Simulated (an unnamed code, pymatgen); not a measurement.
# What does HfTe₂MoS₂ look like in a diffractometer?

Space group P-3m1 (no. 164), a = 3.5967 Å, c = 13.4268 Å.

| site | atom | x | y | z |
| --- | --- | --- | --- | --- |
| 1a | Hf | 0 | 0 | 0 |
| 2d | Te | 2/3 | 1/3 | 0.6338 |
| 1b | Mo | 0 | 0 | 1/2 |
| 2d | S | 2/3 | 1/3 | 0.1089 |

A made-up structure: cell and coordinates come from a r2SCAN relaxation of a made-up starting structure.

Give the powder pattern for neutrons of λ = 1.1545 Å, 2θ from 2° to 45° (lines of intensity 0.5 or more; isotropic B of 0.37 Å² (Hf), 0.58 Å² (Te), 0.54 Å² (Mo) and 0.57 Å² (S)).

```
2θ (°)    d (Å)      I  hkl
 4.928  13.4268    4.8  001
 9.865   6.7134   45.1  002
14.821   4.4756    6.0  003
21.360   3.1148    4.8  100
21.934   3.0342    7.0  011
23.577   2.8255  100.0  102
26.098   2.5566    1.5  103
29.289   2.2832   78.1  104
29.898   2.2378    5.4  006
32.977   2.0339    6.6  105
35.029   1.9181    1.5  007
37.039   1.8174   36.5  016
37.446   1.7983   46.7  110
38.818   1.7371   17.9  112
40.234   1.6783   11.2  008
40.477   1.6687    4.9  113
41.395   1.6333    3.0  017
43.511   1.5574    1.2  200
43.818   1.5470    1.8  201
44.728   1.5171   28.2  022
```

The strongest lines are 102 at 23.58°, 104 at 29.29° and 110 at 37.45°. Calculated with pymatgen: kinematic powder neutron diffraction, constant wavelength, bound coherent scattering lengths of natural elements, Lorentz factor 1/(sin² θ cos θ), nuclear scattering alone. In this Laue class inequivalent planes fall at the same angle; a line is named by one strong member, which may differ between radiations.

Measured cost of the runs behind these results (HfTe2MoS2), all on 4 threads of Arm Neoverse V2, shared host:

| program | run | level | atoms | k-mesh | cutoff | wall time |
| --- | --- | --- | --- | --- | --- | --- |
| pymatgen | neutron powder pattern | – | – | – | – | 1.1 s |
| unnamed code | cell relaxation | r2SCAN | 6 | 8×8×2 | 500 eV | 33 s |

[Logs are printed without paths, hosts, clocks, repeated set-up lines and the standing remarks that a program may print on its own settings, such as how far it seeks lower states.]

[A formula made up here can match a known compound.]
